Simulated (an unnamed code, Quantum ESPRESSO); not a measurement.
# Charging Mo2NO2 MXene, 1 layer, part 2 of 5

Aim: potential against charge for Mo2NO2 MXene, 1 layer facing a metal electrode, and the capacitance that follows.

Quantum ESPRESSO 7.5; plane-wave DFT, PBE, GBRV ultrasoft pseudopotentials; geometry by the unnamed code with PAW datasets.

So far: Set-up; Relaxation with the unnamed code.

### 3. Ground state: charge -0.0227 e

ESM with bc3 puts vacuum below and a metal electrode at the cell's upper end, z = c/2, which holds the counter charge and sets the zero of potential. tot_charge counts missing electrons, so a negative value adds electrons. The energies and forces that the log prints for charged cells are not used here.

Level of this step: plane-wave DFT, PBE, GBRV ultrasoft pseudopotentials (Quantum ESPRESSO 7.5).

File q0.in:

```
&control
  prefix = 'q0'
  outdir = './out'
  pseudo_dir = './pseudo'
  calculation = 'scf'
  tprnfor = .true.
/
&system
  ibrav = 0
  nat = 5
  ntyp = 3
  ecutwfc = 40
  ecutrho = 200
  occupations = 'smearing'
  smearing = 'fd'
  degauss = 0.004
  assume_isolated = 'esm'
  esm_bc = 'bc3'
  tot_charge = -0.0227
/
&electrons
  conv_thr = 1e-08
  mixing_beta = 0.4
  electron_maxstep = 120
  mixing_mode = 'local-TF'
/
ATOMIC_SPECIES
  O   15.9990  o_pbe_v1.2.uspp.F.UPF
  Mo  95.9500  mo_pbe_v1.uspp.F.UPF
  N   14.0070  n_pbe_v1.2.uspp.F.UPF
CELL_PARAMETERS angstrom
  3.15926221520527 -0.00000000000000 0.00000000000000
  -1.57963110760264 2.73600133558406 -0.00000000000000
  0.00000000000000 -0.00000000000000 20.59231901070000
ATOMIC_POSITIONS crystal
  O   0.333333333333 0.666666666667 -0.052353023429
  Mo  0.666666666667 0.333333333333 -0.002139528040
  N   -0.000000000000 -0.000000000000 0.048561788801
  Mo  0.333333333333 0.666666666667 0.099263108972
  O   0.666666666667 0.333333333333 0.149476615918
K_POINTS automatic
  30 30 1 0 0 0
```

Started as:

```sh
OMP_NUM_THREADS=1 mpirun -n 4 pw.x -nk 4 -in q0.in > q0.out
```

The log of the run:

```text
Program PWSCF v.7.5 starts
[citation notice left out]

     Parallel version (MPI & OpenMP), running on       4 processor cores
     Number of MPI processes:                 4
     Threads/MPI process:                     1

     MPI processes distributed on     1 nodes
[...]
Current dimensions of program PWSCF are:
     Max number of different atomic species (ntypx) = 10
     Max number of k-points (npk) =  40000
     Max angular momentum in pseudopotentials (lmaxx) =  4
     Message from routine setup:
     using ibrav=0 with symmetry is DISCOURAGED, use correct ibrav instead

     K-points division:     npool     =       4
     Subspace diagonalization in iterative solution of the eigenvalue problem:
     a serial algorithm will be used

     G-vector sticks info
     --------------------
     sticks:   dense  smooth     PW     G-vecs:    dense   smooth      PW
     Sum         499     385    121                57577    40825    7083

     Using Slab Decomposition

     bravais-lattice index     =            0
     lattice parameter (alat)  =       5.9701  a.u.
     unit-cell volume          =    1201.1682 (a.u.)^3
     number of atoms/cell      =            5
     number of atomic types    =            3
     number of electrons       =        45.02
     number of Kohn-Sham states=           27
     kinetic-energy cutoff     =      40.0000  Ry
     charge density cutoff     =     200.0000  Ry
     scf convergence threshold =      1.0E-08
     mixing beta               =       0.4000
     number of iterations used =            8  local-TF  mixing
     Exchange-correlation= SLA  PW   PBE  PBE
                           (   1   4   3   4   0   0   0)

     Effective Screening Medium Method
     =================================
     Boundary Conditions: Vacuum-Slab-Metal
     total charge in unit cell        =  -0.0227
     grid points for fit at edges     =        4

     celldm(1)=   5.970140  celldm(2)=   0.000000  celldm(3)=   0.000000
     celldm(4)=   0.000000  celldm(5)=   0.000000  celldm(6)=   0.000000

     crystal axes: (cart. coord. in units of alat)
               a(1) = (   1.000000  -0.000000   0.000000 )
               a(2) = (  -0.500000   0.866025  -0.000000 )
               a(3) = (   0.000000  -0.000000   6.518078 )

     reciprocal axes: (cart. coord. in units 2 pi/alat)
               b(1) = (  1.000000  0.577350  0.000000 )
               b(2) = (  0.000000  1.154701  0.000000 )
               b(3) = (  0.000000  0.000000  0.153419 )

     PseudoPot. # 1 for O  read from file:
     ./pseudo/o_pbe_v1.2.uspp.F.UPF
     Pseudo is Ultrasoft + core correction, Zval =  6.0
     Generated by new atomic code, or converted to UPF format
     Using radial grid of  737 points,  5 beta functions with:
                l(1) =   0
                l(2) =   0
                l(3) =   1
                l(4) =   1
                l(5) =   2
     Q(r) pseudized with  8 coefficients,  rinner =    0.900   0.900   0.900
                                                       0.900   0.900

     PseudoPot. # 2 for Mo read from file:
     ./pseudo/mo_pbe_v1.uspp.F.UPF
     Pseudo is Ultrasoft + core correction, Zval = 14.0
     Generated by new atomic code, or converted to UPF format
     Using radial grid of  889 points,  6 beta functions with:
                l(1) =   0
                l(2) =   0
                l(3) =   1
                l(4) =   1
                l(5) =   2
                l(6) =   2
     Q(r) pseudized with  6 coefficients,  rinner =    1.000   1.000   1.000
                                                       1.000   1.000

     PseudoPot. # 3 for N  read from file:
     ./pseudo/n_pbe_v1.2.uspp.F.UPF
     Pseudo is Ultrasoft + core correction, Zval =  5.0
     Generated by new atomic code, or converted to UPF format
     Using radial grid of  729 points,  4 beta functions with:
                l(1) =   0
                l(2) =   0
                l(3) =   1
                l(4) =   1
     Q(r) pseudized with  8 coefficients,  rinner =    0.900   0.900   0.900

     atomic species   valence    mass     pseudopotential
     O                 6.00    15.99900     O ( 1.00)
     Mo               14.00    95.95000     Mo( 1.00)
     N                 5.00    14.00700     N ( 1.00)

      6 Sym. Ops. (no inversion) found

   Cartesian axes

     site n.     atom                  positions (alat units)
         1        O      tau(   1) = (  -0.0000000   0.5773503  -0.3412411  )
         2        Mo     tau(   2) = (   0.5000000   0.2886751  -0.0139456  )
         3        N      tau(   3) = (   0.0000000   0.0000000   0.3165295  )
         4        Mo     tau(   4) = (  -0.0000000   0.5773503   0.6470047  )
         5        O      tau(   5) = (   0.5000000   0.2886751   0.9743003  )

     number of k points=    91  Fermi-Dirac smearing, width (Ry)=  0.0040
                       cart. coord. in units 2pi/alat
        k(    1) = (   0.0000000   0.0000000   0.0000000), wk =   0.0022222
        k(    2) = (   0.0000000   0.0384900   0.0000000), wk =   0.0133333
        k(    3) = (   0.0000000   0.0769800   0.0000000), wk =   0.0133333
        k(    4) = (   0.0000000   0.1154701   0.0000000), wk =   0.0133333
        k(    5) = (   0.0000000   0.1539601   0.0000000), wk =   0.0133333
        k(    6) = (   0.0000000   0.1924501   0.0000000), wk =   0.0133333
        k(    7) = (   0.0000000   0.2309401   0.0000000), wk =   0.0133333
        k(    8) = (   0.0000000   0.2694301   0.0000000), wk =   0.0133333
        k(    9) = (   0.0000000   0.3079201   0.0000000), wk =   0.0133333
        k(   10) = (   0.0000000   0.3464102   0.0000000), wk =   0.0133333
[...]
k(   91) = (   0.3333333   0.5773503   0.0000000), wk =   0.0044444

     Dense  grid:    57577 G-vectors     FFT dimensions: (  27,  27, 180)

     Smooth grid:    40825 G-vectors     FFT dimensions: (  25,  25, 160)

     Check: negative core charge=   -0.000001

     Initial potential from superposition of free atoms

     starting charge      44.9979, renormalised to      45.0227

     negative rho (up, down):  3.896E-03 0.000E+00
     Starting wfcs are   38 randomized atomic wfcs

     Self-consistent Calculation

     iteration #  1     ecut=    40.00 Ry     beta= 0.40
     Davidson diagonalization with overlap
[...]
negative rho (up, down):  3.809E-04 0.000E+00

[...]
total energy              =    -363.51947673 Ry
     estimated scf accuracy    <       0.00685110 Ry

     iteration #  8     ecut=    40.00 Ry     beta= 0.40
[...]
negative rho (up, down):  3.435E-04 0.000E+00

[...]
total energy              =    -363.51974154 Ry
     estimated scf accuracy    <       0.00249277 Ry

     iteration #  9     ecut=    40.00 Ry     beta= 0.40
[...]
negative rho (up, down):  4.649E-04 0.000E+00

[...]
total energy              =    -363.52063615 Ry
     estimated scf accuracy    <       0.00225032 Ry

     iteration # 10     ecut=    40.00 Ry     beta= 0.40
[...]
negative rho (up, down):  6.386E-04 0.000E+00

[...]
total energy              =    -363.52018902 Ry
     estimated scf accuracy    <       0.00129002 Ry

     iteration # 11     ecut=    40.00 Ry     beta= 0.40
[...]
negative rho (up, down):  1.895E-03 0.000E+00

[...]
total energy              =    -363.51973304 Ry
     estimated scf accuracy    <       0.00093781 Ry

     iteration # 12     ecut=    40.00 Ry     beta= 0.40
[...]
c_bands:  1 eigenvalues not converged
     c_bands:  1 eigenvalues not converged
[...]
negative rho (up, down):  1.980E-03 0.000E+00

[...]
total energy              =    -363.52101598 Ry
     estimated scf accuracy    <       0.00080224 Ry

     iteration # 13     ecut=    40.00 Ry     beta= 0.40
[...]
c_bands:  1 eigenvalues not converged
[...]
negative rho (up, down):  2.829E-03 0.000E+00

[...]
total energy              =    -363.52160946 Ry
     estimated scf accuracy    <       0.00067877 Ry

     iteration # 14     ecut=    40.00 Ry     beta= 0.40
[...]
c_bands:  1 eigenvalues not converged
[...]
negative rho (up, down):  5.152E-03 0.000E+00

[...]
total energy              =    -363.52217723 Ry
     estimated scf accuracy    <       0.00054103 Ry

[...]
iteration # 25     ecut=    40.00 Ry     beta= 0.40
[...]
negative rho (up, down):  4.598E-03 0.000E+00

[...]
total energy              =    -363.52168364 Ry
     estimated scf accuracy    <       0.00000244 Ry

     iteration # 26     ecut=    40.00 Ry     beta= 0.40
[...]
negative rho (up, down):  4.580E-03 0.000E+00

[...]
total energy              =    -363.52165363 Ry
     estimated scf accuracy    <       0.00000145 Ry

     iteration # 27     ecut=    40.00 Ry     beta= 0.40
[...]
negative rho (up, down):  4.579E-03 0.000E+00

[...]
total energy              =    -363.52163195 Ry
     estimated scf accuracy    <       0.00000038 Ry

     iteration # 28     ecut=    40.00 Ry     beta= 0.40
[...]
negative rho (up, down):  4.571E-03 0.000E+00

[...]
total energy              =    -363.52163052 Ry
     estimated scf accuracy    <       0.00000005 Ry

     iteration # 29     ecut=    40.00 Ry     beta= 0.40
[...]
c_bands:  1 eigenvalues not converged
[...]
negative rho (up, down):  4.570E-03 0.000E+00

[...]
total energy              =    -363.52162856 Ry
     estimated scf accuracy    <       0.00000004 Ry

     iteration # 30     ecut=    40.00 Ry     beta= 0.40
[...]
negative rho (up, down):  4.567E-03 0.000E+00

[...]
total energy              =    -363.52161702 Ry
     estimated scf accuracy    <       0.00000002 Ry

     iteration # 31     ecut=    40.00 Ry     beta= 0.40
[...]
negative rho (up, down):  4.567E-03 0.000E+00

[...]
total energy              =    -363.52161848 Ry
     estimated scf accuracy    <       0.00000002 Ry

     iteration # 32     ecut=    40.00 Ry     beta= 0.40
[...]
negative rho (up, down):  4.569E-03 0.000E+00

[...]
End of self-consistent calculation

          k = 0.0000 0.0000 0.0000 (  5071 PWs)   bands (ev):

   -65.2511 -65.0976 -39.6651 -39.1785 -39.1785 -39.0287 -39.0287 -38.9402
   -22.1322 -21.7059 -19.0255 -11.0297 -10.8431 -10.8431  -8.1883  -8.1883
    -7.5125  -5.9485  -5.9485  -5.9145  -5.4030  -5.4030  -3.2512  -2.1964
    -2.1964  -1.3378  -0.3938

          k = 0.0000 0.0385 0.0000 (  5069 PWs)   bands (ev):

   -65.2502 -65.0975 -39.6636 -39.1873 -39.1808 -39.0329 -39.0287 -38.9376
   -22.1198 -21.7019 -19.0375 -11.0157 -10.8295 -10.8284  -8.2217  -8.1796
    -7.4918  -6.1203  -6.0763  -5.8867  -5.2689  -5.2673  -3.2910  -2.1883
    -2.1511  -1.3334  -0.4113

          k = 0.0000 0.0770 0.0000 (  5059 PWs)   bands (ev):

   -65.2477 -65.0971 -39.6593 -39.2121 -39.1875 -39.0453 -39.0287 -38.9310
   -22.0835 -21.6905 -19.0718 -10.9746 -10.7895 -10.7855  -8.3116  -8.1549
    -7.4306  -6.4496  -6.3092  -5.8136  -5.0529  -5.0177  -3.3765  -2.1615
    -2.0424  -1.3207  -0.4770

          k = 0.0000 0.1155 0.0000 (  5081 PWs)   bands (ev):

   -65.2435 -65.0966 -39.6528 -39.2493 -39.1979 -39.0650 -39.0291 -38.9230
   -22.0263 -21.6725 -19.1238 -10.9089 -10.7255 -10.7175  -8.4343  -8.1179
    -7.3322  -6.8145  -6.5441  -5.7404  -4.8778  -4.7536  -3.4430  -2.1096
    -1.9167  -1.3009  -0.5401

          k = 0.0000 0.1540 0.0000 (  5085 PWs)   bands (ev):

   -65.2377 -65.0959 -39.6449 -39.2954 -39.2115 -39.0901 -39.0300 -38.9159
   -21.9527 -21.6494 -19.1867 -10.8242 -10.6414 -10.6291  -8.5658  -8.0749
    -7.2169  -7.1649  -6.7520  -5.7175  -4.7649  -4.5054  -3.4405  -2.0249
    -1.8065  -1.2767  -0.5652

          k = 0.0000 0.1925 0.0000 (  5103 PWs)   bands (ev):

   -65.2307 -65.0952 -39.6371 -39.3473 -39.2273 -39.1181 -39.0317 -38.9113
   -21.8692 -21.6232 -19.2515 -10.7306 -10.5427 -10.5249  -8.6886  -8.0348
    -7.5217  -7.0477  -6.9165  -5.7782  -4.7059  -4.2851  -3.3574  -1.9033
    -1.7293  -1.2504  -0.4026

[...]
the Fermi energy is    -2.9481 ev

!    total energy              =    -363.52161528 Ry
     estimated scf accuracy    <          4.4E-09 Ry
     smearing contrib. (-TS)   =      -0.00209773 Ry
     internal energy E=F+TS    =    -363.51951754 Ry

     The total energy is F=E-TS. E is the sum of the following terms:
     one-electron contribution =  -26472.83816442 Ry
     hartree contribution      =   13232.48552069 Ry
     xc contribution           =     -58.70502059 Ry
     ewald contribution        =   12935.53814677 Ry

     convergence has been achieved in  32 iterations

     negative rho (up, down):  4.569E-03 0.000E+00

     Forces acting on atoms (cartesian axes, Ry/au):

     atom    1 type  1   force =     0.00000000   -0.00000000    0.00062269
     atom    2 type  2   force =     0.00000000    0.00000000    0.00135911
     atom    3 type  3   force =     0.00000000    0.00000000    0.00070202
     atom    4 type  2   force =     0.00000000    0.00000000   -0.00724798
     atom    5 type  1   force =     0.00000000   -0.00000000    0.00471460

     Total force =     0.008803     Total SCF correction =     0.000058

[...]
=------------------------------------------------------------------------------=
   JOB DONE.
=------------------------------------------------------------------------------=
[...]
```

This step gave:

```
Fermi energy                                                   : -2.948 eV
vacuum line at the lower end of the cell, over the Fermi level : 6.129 eV
slope of the potential above                                   : -0.4759 eV/Å
vacuum line at the upper end of the cell, over the Fermi level : 2.948 eV
```

Electrostatic potential energy of an electron; zero at the Fermi level. Table of potential energy, planar mean by z:

```csv
z (Å),"potential energy, planar mean (eV)"
-10.0,6.13
-9.5,6.13
-9.0,6.13
-8.5,6.13
-8.0,6.13
-7.5,6.13
-7.0,6.13
-6.5,6.13
-6.0,6.13
-5.5,6.13
-5.0,6.13
-4.5,6.13
-4.0,6.13
-3.5,6.12
-3.0,6.10
-2.5,5.98
-2.0,5.23
-1.5,0.153
-1.0,-9.54
-0.5,-17.3
0.0,-28.8
0.5,-15.7
1.0,-13.7
1.5,-15.5
2.0,-28.6
2.5,-17.3
3.0,-9.54
3.5,0.0175
4.0,5.01
4.5,5.53
5.0,5.43
5.5,5.22
6.0,4.99
6.5,4.75
7.0,4.51
7.5,4.28
8.0,4.04
8.5,3.80
9.0,3.56
9.5,3.33
10.0,3.09
```

The run needed 32 iterations to bring the estimated error under 1e-08 Ry.

Inside the slab this potential holds the local part of the pseudopotentials, which can be repulsive at the nuclei; only its value in the vacuum has a meaning of its own.

Gauss's law asks for a slope of 180.95 q/A = -0.475 eV/Å in the gap; the run gives -0.476.

### 4. SCF with pw.x: charge -0.0113 e

The charge is stepped; where the run before has converged, its density is the start.

q1.in is the input of step 3 with these lines changed:

```diff
@@ -1,3 +1,3 @@
 &control
-  prefix = 'q0'
+  prefix = 'q1'
   outdir = './out'
@@ -18,3 +18,3 @@
   esm_bc = 'bc3'
-  tot_charge = -0.0227
+  tot_charge = -0.0113
 /
@@ -25,2 +25,3 @@
   mixing_mode = 'local-TF'
+  startingpot = 'file'
 /
```

Started as:

```sh
cp -r out/q0.save out/q1.save
OMP_NUM_THREADS=1 mpirun -n 4 pw.x -nk 4 -in q1.in > q1.out
```

The log of the run:

```text
[banner, memory and clock lines left out]
Program PWSCF v.7.5 starts
[...]
Message from routine setup:
[...]
number of electrons       =        45.01
     number of Kohn-Sham states=           27
     kinetic-energy cutoff     =      40.0000  Ry
     charge density cutoff     =     200.0000  Ry
[...]
number of k points=    91  Fermi-Dirac smearing, width (Ry)=  0.0040
[...]
Dense  grid:    57577 G-vectors     FFT dimensions: (  27,  27, 180)
[...]
The initial density is read from file :
[...]
negative rho (up, down):  4.568E-03 0.000E+00
     Starting wfcs are   38 randomized atomic wfcs
[...]
negative rho (up, down):  4.505E-03 0.000E+00
[...]
estimated scf accuracy    <       0.07542789 Ry
[...]
negative rho (up, down):  4.412E-03 0.000E+00
[...]
estimated scf accuracy    <       0.00269990 Ry
[...]
negative rho (up, down):  4.260E-03 0.000E+00
[...]
estimated scf accuracy    <       0.00291408 Ry
[...]
negative rho (up, down):  4.162E-03 0.000E+00
[...]
estimated scf accuracy    <       0.00042460 Ry
[...]
negative rho (up, down):  4.129E-03 0.000E+00
[...]
estimated scf accuracy    <       0.00009024 Ry
[...]
negative rho (up, down):  4.057E-03 0.000E+00
[...]
estimated scf accuracy    <       0.00007327 Ry
[...]
negative rho (up, down):  4.059E-03 0.000E+00
[...]
estimated scf accuracy    <       0.00006476 Ry
[...]
negative rho (up, down):  4.037E-03 0.000E+00
[...]
estimated scf accuracy    <       0.00004270 Ry
[...]
negative rho (up, down):  4.114E-03 0.000E+00
[...]
estimated scf accuracy    <       0.00001128 Ry
[...]
negative rho (up, down):  4.109E-03 0.000E+00
[...]
estimated scf accuracy    <       0.00000947 Ry
[...]
negative rho (up, down):  4.184E-03 0.000E+00
[...]
estimated scf accuracy    <       0.00000598 Ry
[...]
negative rho (up, down):  4.244E-03 0.000E+00
[...]
estimated scf accuracy    <       0.00000806 Ry
[...]
negative rho (up, down):  4.240E-03 0.000E+00
[...]
estimated scf accuracy    <       0.00000226 Ry
[...]
negative rho (up, down):  4.310E-03 0.000E+00
[...]
estimated scf accuracy    <       0.00000499 Ry
[...]
negative rho (up, down):  4.436E-03 0.000E+00
[...]
estimated scf accuracy    <       0.00000187 Ry
[...]
negative rho (up, down):  4.490E-03 0.000E+00
[...]
estimated scf accuracy    <       0.00000210 Ry
[...]
negative rho (up, down):  4.418E-03 0.000E+00
[...]
estimated scf accuracy    <       0.00000251 Ry
[...]
negative rho (up, down):  4.525E-03 0.000E+00
[...]
estimated scf accuracy    <       0.00000110 Ry
[...]
negative rho (up, down):  4.551E-03 0.000E+00
[...]
estimated scf accuracy    <       0.00000215 Ry
[...]
negative rho (up, down):  4.587E-03 0.000E+00
[...]
estimated scf accuracy    <       0.00000146 Ry
[...]
negative rho (up, down):  4.599E-03 0.000E+00
[...]
estimated scf accuracy    <       0.00000029 Ry
[...]
negative rho (up, down):  4.601E-03 0.000E+00
[...]
estimated scf accuracy    <       0.00000008 Ry
[...]
negative rho (up, down):  4.602E-03 0.000E+00
[...]
estimated scf accuracy    <       0.00000002 Ry
[...]
negative rho (up, down):  4.602E-03 0.000E+00
[...]
the Fermi energy is    -4.5457 ev
!    total energy              =    -363.51848012 Ry
     estimated scf accuracy    <          1.2E-09 Ry
     smearing contrib. (-TS)   =      -0.00208061 Ry
     internal energy E=F+TS    =    -363.51639951 Ry
[...]
one-electron contribution =  -26467.58022354 Ry
     hartree contribution      =   13227.22180562 Ry
     xc contribution           =     -58.69612836 Ry
     ewald contribution        =   12935.53814677 Ry
     convergence has been achieved in  24 iterations
     negative rho (up, down):  4.602E-03 0.000E+00
[...]
Total force =     0.004665     Total SCF correction =     0.000099
[...]
```

Numbers from this step:

- Fermi energy: -4.546 eV
- vacuum line at the lower end of the cell, over the Fermi level: 6.133 eV
- slope of the potential above: -0.2370 eV/Å
- vacuum line at the upper end of the cell, over the Fermi level: 4.546 eV

The electrode's potential over the Fermi level goes from 2.948 to 4.546 eV, the far face's from 6.129 to 6.133 eV.

(Continued in part 3 of 5.)

[Logs are printed without paths, hosts, clocks, repeated set-up lines and the standing remarks that a program may print on its own settings, such as how far it seeks lower states.]

[Hosts, paths, dates, database ids (printed as entryN), source tags and the programs' standing remarks are cut or masked in the printed files.]

[Maps of the electrostatic potential energy from the unnamed code leave out the sawtooth potential of an applied field or a dipole correction, so their vacuum need not be flat; planar profiles and work functions include it.]
